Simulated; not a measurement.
Records of electronic-structure calculations.

## TiTe2 (model cell, started as rutile): phonons and vibrational spectra

Symmetry: P4_2/mnm, No. 136, tetragonal system. The conventional cell has a = 6.690 Å, b = 6.690 Å, c = 3.637 Å, α = 90.00°, β = 90.00°, γ = 90.00°. Ti has 6 Te at 2.67 to 2.78 Å nearest. Nearest to Te lie 3 Ti at 2.67 to 2.78 Å. Farther neighbours and most contacts between anions are not listed.

- method: DFT PBEsol, scalar-relativistic, plane waves, PAW
- program: unnamed code
- settings of one run: cutoff 420 eV, 6×6×8 k-mesh, 1×1×2 q-mesh, Methfessel-Paxton occupations, smearing width 0.15 eV
- cost: 5 runs, 4.6 min in all on 8 threads of Arm Neoverse V1, shared host (the runs of this entry)
- notes: The structure was built from a prototype and need not be the compound’s stable phase. The q mesh is too sparse to interpolate, so only the solved wavevectors are given. With no gap, or one that is small against the smearing, the frequencies hang on the k mesh and the smearing, most of all near Kohn anomalies. A semilocal functional can close a gap that the real compound would have, so the metallic treatment may be an artefact of the level. Spin-orbit coupling is left out, which can matter for the heavy elements here. The starting cell was built on a prototype and not taken from a measurement, so the phase need not exist. These are harmonic frequencies at zero temperature: anharmonic shifts, linewidths and thermal expansion are left out.
- space group after relaxation (within 0.01 Å): P4_2/mnm
- volume per atom: 27.1 Å³
- electronic character: no gap on this mesh
- highest optical mode at the zone centre (no LO-TO term): 293 cm⁻¹
- lowest optical zone-centre mode: 20.5 cm⁻¹
- lowest mode on the q mesh (acoustic modes at Γ apart): 20.5 cm⁻¹
- imaginary modes on the 1×1×2 q mesh: none

The structure is a minimum as far as tested: no mode is imaginary at the 2 irreducible wavevectors of the 1×1×2 mesh, and the softest away from the acoustic zeros lies at 20 cm⁻¹. The optical modes at Γ span 20 to 293 cm⁻¹.

[Hosts, paths, dates, database ids (printed as entryN), source tags and the programs' standing remarks are cut or masked in the printed files.]
